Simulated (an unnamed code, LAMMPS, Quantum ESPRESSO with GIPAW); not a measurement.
# Si13B2O29: predicting 17O and 29Si parameters site by site

The model is an amorphous boron-doped silica of 44 atoms, Si13B2O29, relaxed by DFT.

```
Si B O
1.0
     8.91819   -0.07203    0.23670
    -0.07203    8.79323   -0.22933
     0.23670   -0.22933    8.31888
Si B O
13 2 29
Direct
  0.86422 0.05119 0.01163
  0.81899 0.52237 0.98530
  0.15543 0.63603 0.05215
  0.88924 0.67393 0.54033
  0.04895 0.17125 0.51347
  0.70804 0.80711 0.81580
  0.20709 0.68016 0.67937
  0.62497 0.28566 0.15377
  0.52479 0.22458 0.50931
  0.00899 0.88077 0.27403
  0.41397 0.94920 0.72509
  0.17759 0.16168 0.86395
  0.79612 0.36095 0.63996
  0.33001 0.38639 0.05137
  0.24757 0.38982 0.49449
  0.88272 0.95304 0.16872
  0.11539 0.32873 0.43689
  0.74043 0.75126 0.62846
  0.49067 0.06169 0.59117
  0.13887 0.15757 0.67622
  0.45554 0.31558 0.09799
  0.30504 0.03199 0.86814
  0.72516 0.67008 0.93816
  0.61558 0.33282 0.63819
  0.53886 0.87123 0.82887
  0.31642 0.82063 0.62441
  0.83225 0.93926 0.85598
  0.36956 0.30044 0.47144
  0.14546 0.79707 0.16300
  0.07108 0.01803 0.39572
  0.72327 0.44315 0.13250
  0.85227 0.49303 0.51967
  0.87320 0.20110 0.56977
  0.03118 0.71134 0.65226
  0.98547 0.56513 0.04560
  0.27660 0.52094 0.12658
  0.84054 0.40683 0.82407
  0.92220 0.74535 0.36798
  0.25965 0.52943 0.57200
  0.71713 0.15807 0.03950
  0.02522 0.13818 0.97746
  0.25037 0.32433 0.92513
  0.61918 0.21966 0.33435
  0.22350 0.66584 0.87118
```

Atoms are numbered through the whole cell, in this order.

```tsv
atom	surroundings	further	mean bond (Å)	bridge angle (°)
Si1	Q4	next 4 Si	1.626	144
Si2	Q4	next 4 Si	1.635	148
Si3	Q4	next 1 B, 3 Si	1.642	143
Si4	Q4	next 4 Si	1.621	139
Si5	Q4	next 1 B, 3 Si	1.633	140
Si6	Q4	next 4 Si	1.625	139
Si7	Q4	next 1 B, 3 Si	1.625	147
Si8	Q4	next 1 B, 3 Si	1.637	147
Si9	Q4	next 1 B, 3 Si	1.628	146
Si10	Q4	next 4 Si	1.634	143
Si11	Q4	next 4 Si	1.638	141
Si12	Q4	next 1 B, 3 Si	1.626	146
Si13	Q4	next 4 Si	1.632	135
O16	bridging Si-O-Si	-	1.623	142
O17	bridging B-O-Si	-	1.515	118
O18	bridging Si-O-Si	-	1.622	130
O19	bridging Si-O-Si	-	1.640	155
O20	bridging Si-O-Si	-	1.620	162
O21	bridging B-O-Si	-	1.505	162
O22	bridging Si-O-Si	-	1.635	132
O23	bridging Si-O-Si	-	1.634	148
O24	bridging Si-O-Si	-	1.631	127
O25	bridging Si-O-Si	-	1.623	143
O26	bridging Si-O-Si	-	1.634	133
O27	bridging Si-O-Si	-	1.623	135
O28	bridging B-O-Si	-	1.477	158
O29	bridging Si-O-Si	-	1.648	133
O30	bridging Si-O-Si	-	1.637	153
O31	bridging Si-O-Si	-	1.637	136
O32	bridging Si-O-Si	-	1.625	135
O33	bridging Si-O-Si	-	1.637	128
O34	bridging Si-O-Si	-	1.630	146
O35	bridging Si-O-Si	-	1.629	162
O36	bridging B-O-Si	-	1.524	126
O37	bridging Si-O-Si	-	1.638	148
O38	bridging Si-O-Si	-	1.615	145
O39	bridging B-O-Si	-	1.491	158
O40	bridging Si-O-Si	-	1.630	148
O41	bridging Si-O-Si	-	1.632	150
O42	bridging B-O-Si	-	1.507	140
O43	bridging Si-O-Si	-	1.640	144
O44	bridging Si-O-Si	-	1.625	152
```

Q: Estimate the NMR parameters of these atoms (PBE; GIPAW shieldings, PAW field gradients).

Shifts follow from reference lines fitted to measured solids with this functional and these files. 17O: δ = (263.5 − σ) / 1.182, zero at liquid water, fitted to 7 measured sites in Al2O3, Li2SO4·H2O, MgO, Na2Si2O5 and SiO2, with a scatter of 5.0 ppm (standard error over the points kept); 29Si: δ = (307.6 − σ) / 1.246, zero at TMS, fitted to 11 measured sites in Al2Si2O5(OH)4, Al2SiO5, BaSiO3, Li2Si2O5, LiAlSi2O6, Mg3Si4O10(OH)2, Na2Si2O5, SiO2 and SrLi2SiO4 and others, with a scatter of 1.4 ppm (standard error over the points kept). Those crystals were relaxed in atoms and cell by the unnamed code on the PAW set used for this model (soft_1). The σ that goes into the lines is σ_iso plus the shape term of a spherical sample, 6.8 ppm here. The silicon line rests on four-coordinate oxides alone. Of the shifts, some of 29Si (fitted from -108.5 to -68 ppm) lie beyond the fitted range, where the error can exceed the scatter.

σ_iso holds no macroscopic shape term. C_Q is for 17O.

```tsv
atom	σ_iso (ppm)	span (ppm)	δ_iso (ppm)	C_Q (MHz)	η_Q
Si1	433.5	19.1	-106.5	-	-
Si2	438.5	34.7	-110.5	-	-
Si3	431.7	34.6	-105.0	-	-
Si4	426.7	34.4	-101.0	-	-
Si5	432.8	39.3	-105.9	-	-
Si6	427.5	16.9	-101.7	-	-
Si7	438.9	21.7	-110.8	-	-
Si8	440.1	16.0	-111.8	-	-
Si9	437.5	21.4	-109.7	-	-
Si10	431.4	16.4	-104.8	-	-
Si11	428.6	12.5	-102.6	-	-
Si12	436.9	23.3	-109.2	-	-
Si13	423.7	14.4	-98.6	-	-
O16	201.6	-	46.6	-5.94	0.20
O17	166.9	-	76.0	-5.95	0.82
O18	199.4	-	48.5	-5.03	0.51
O19	215.3	-	35.0	-7.09	0.20
O20	202.1	-	46.2	-6.52	0.06
O21	192.7	-	54.2	-7.51	0.41
O22	194.3	-	52.8	-5.87	0.30
O23	205.0	-	43.7	-6.43	0.16
O24	203.7	-	44.8	-5.31	0.52
O25	211.9	-	37.9	-6.21	0.15
O26	207.8	-	41.4	-5.97	0.22
O27	201.8	-	46.4	-5.50	0.42
O28	171.8	-	71.8	-6.65	0.49
O29	208.1	-	41.1	-6.44	0.16
O30	222.6	-	28.9	-6.94	0.07
O31	206.5	-	42.5	-6.33	0.32
O32	197.0	-	50.6	-5.89	0.34
O33	197.7	-	49.9	-5.58	0.41
O34	201.2	-	47.0	-6.04	0.12
O35	211.5	-	38.2	-6.95	0.11
O36	171.7	-	71.9	-6.19	0.27
O37	202.5	-	45.9	-6.47	0.14
O38	209.2	-	40.2	-6.04	0.23
O39	194.3	-	52.8	-6.99	0.50
O40	202.5	-	45.9	-6.59	0.21
O41	211.8	-	38.0	-6.55	0.08
O42	180.3	-	64.7	-6.56	0.66
O43	210.4	-	39.2	-6.72	0.05
O44	208.4	-	40.9	-6.52	0.06
```

Over the 13 sites of class Q4, δ_iso falls with the mean bridging angle, by 0.98 ppm for each degree (correlation -0.96). A cell this small, quenched at 50 K/ps, samples local units but gives no reliable shares of them. In tests on four oxide crystals this set-up gave field gradients 4 to 9 % above those of a second PAW code at oxygen, and 6 % below at Al in corundum. The response used a single k-point, (¼, ¼, ¼). In tests on three oxide cells of about 25 atoms that left errors of 1 to 3.5 ppm on Si and Al, under 1 ppm on B, Li and H and 5 to 12 ppm on O (r.m.s., against a shifted 2×2×2 mesh); other nuclei were not tested. Spans missed by up to 10 ppm on Si and Al and by tens of ppm on O, so none are given for anions.

Wall times in the study that this comes from, which may hold more runs than are used here (PBE, Si13B2O29, 44 atoms), on shared hosts:

| program | run | k-mesh | cutoff | hardware | wall time |
| --- | --- | --- | --- | --- | --- |
| unnamed code | SCF and fields at the nuclei | 2×2×2 | 420 eV | 4 threads of Intel Xeon Platinum 8259CL at 2.50GHz (Skylake/Cascade Lake) | 26 s |

Each time is that of one step. Some steps read the files of earlier runs, which need not all be listed here.

[Logs are printed without paths, hosts, clocks, repeated set-up lines and the standing remarks that a program may print on its own settings, such as how far it seeks lower states.]

[Hosts, paths, dates, database ids (printed as entryN), source tags and the programs' standing remarks are cut or masked in the printed files.]

[Where a shifted k mesh is named, it is that of the shielding runs; field gradients and relaxations by the unnamed code can have run on the unshifted mesh.]

[This study's Quantum ESPRESSO runs used a patched development version (8.0dev).]
